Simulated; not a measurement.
# YSb (model cell, started as CsCl type), mode at q = (0, 0, -0.5) of 72.9i cm⁻¹, pattern of space group no. 11: energy from the parent against largest atomic shift, fitted and tested on a withheld row

System: YSb (model cell, started as CsCl type), mode at q = (0, 0, -0.5) of 72.9i cm⁻¹, pattern of space group no. 11, 2 Y and 2 Sb in the cell. Cell as run: a = 3.802, b = 3.802, c = 7.604 Å, angles 90.0, 90.0, 90.0°, 4 atoms. From the study “YSb (model cell, started as CsCl type): following an unstable mode”.

Method: DFT PBE, scalar-relativistic, plane waves, PAW. Settings shared by all rows: cutoff 420 eV, Methfessel-Paxton occupations, smearing width 0.2 eV. Each path keeps the symmetry of its pattern, so a lower phase may lie along a pattern not tried. Spin-orbit coupling is left out, which can matter for the heavy elements here. A phonon run warned that its eigensolver left some bands unconverged in a pass. The starting cell was built on a prototype and not taken from a measurement, so the phase need not exist.

Results; the value marked ? is withheld:

```tsv
largest atomic shift (Å)	energy from the parent (meV/atom)
0	0.00
0.04	-0.70
0.08	-2.56
0.14	-6.03
0.22	?
0.32	-6.33
0.45	16.18
```

Q: Fit the rows given and predict the energy from the parent at largest atomic shift = 0.22 Å.

**Law.** Measured from the parent, where it is zero, the energy is expanded in even powers of the amplitude, as for a mode whose two signs are alike. In symbols, E = c2 u² + c4 u⁴ + c6 u⁶, with energy from the parent in meV/atom.

**Fit.** Least squares on 5 rows gives c2 = -390.083, c4 = 4111.88 and c6 = -8844.34.

```tsv
largest atomic shift (Å)	computed	fit	computed − fit
0.04	-0.70	-0.614	-0.086
0.08	-2.56	-2.330	-0.230
0.14	-6.03	-6.133	0.103
0.32	-6.33	-6.325	-0.005
0.45	16.18	16.180	0.000
```

The quadratic term is negative, so the parent is unstable along this mode; the fit's minimum lies at u = 0.242 Å, 10.5 meV/atom down.

**Prediction.** At largest atomic shift = 0.22 Å the law predicts -10.250 meV/atom. The computed value is -9.09 meV/atom, 1.160 above the prediction (11.3 % of it). The row lies between fitted rows, so this is an interpolation. The miss is 9.8 times the rms residual of the fit, 0.119.

So the prediction fails: the law follows the fitted rows but not this one.

Measured cost of this study's runs, whether or not they are used above (PBE, YSb, cutoff 420 eV), all on 4 threads of Arm Neoverse V1, shared host:

| run | atoms | k-mesh | q-mesh | runs | wall time |
| --- | --- | --- | --- | --- | --- |
| SCF | 2 | 6×6×6 | – | 1 | 0.48 s |
| cell relaxation | 2 | 12×12×12 | – | 3 | 4.1 to 5.3 s each |
| DFPT phonons | 2 | 12×12×12 | – | 1 | 14 s |
| DFPT phonons | 2 | 12×12×12 | 4×4×4 | 1 | 7.2 min |
| SCF | 4 | 12×8×8 | – | 7 | 4.5 to 6.4 s each |
| cell relaxation | 4 | 12×8×8 | – | 1 | 49 s |
| cell relaxation | 4 | 8×8×12 | – | 1 | 16 s |
| DFPT phonons | 4 | 8×8×12 | – | 1 | 84 s |
| SCF | 4 | 12×12×6 | – | 22 | 5.1 to 14 s each |
| cell relaxation | 4 | 12×12×6 | – | 3 | 9.6 s to 4.6 min each |
| DFPT phonons | 4 | 12×12×6 | – | 1 | 2.1 min |
| cell relaxation | 4 | 6×10×12 | – | 1 | 33 s |
| DFPT phonons | 4 | 6×10×12 | – | 1 | 2.7 min |

[Logs are printed without paths, hosts, clocks, repeated set-up lines and the standing remarks that a program may print on its own settings, such as how far it seeks lower states.]

[Hosts, paths, dates, database ids (printed as entryN), source tags and the programs' standing remarks are cut or masked in the printed files.]
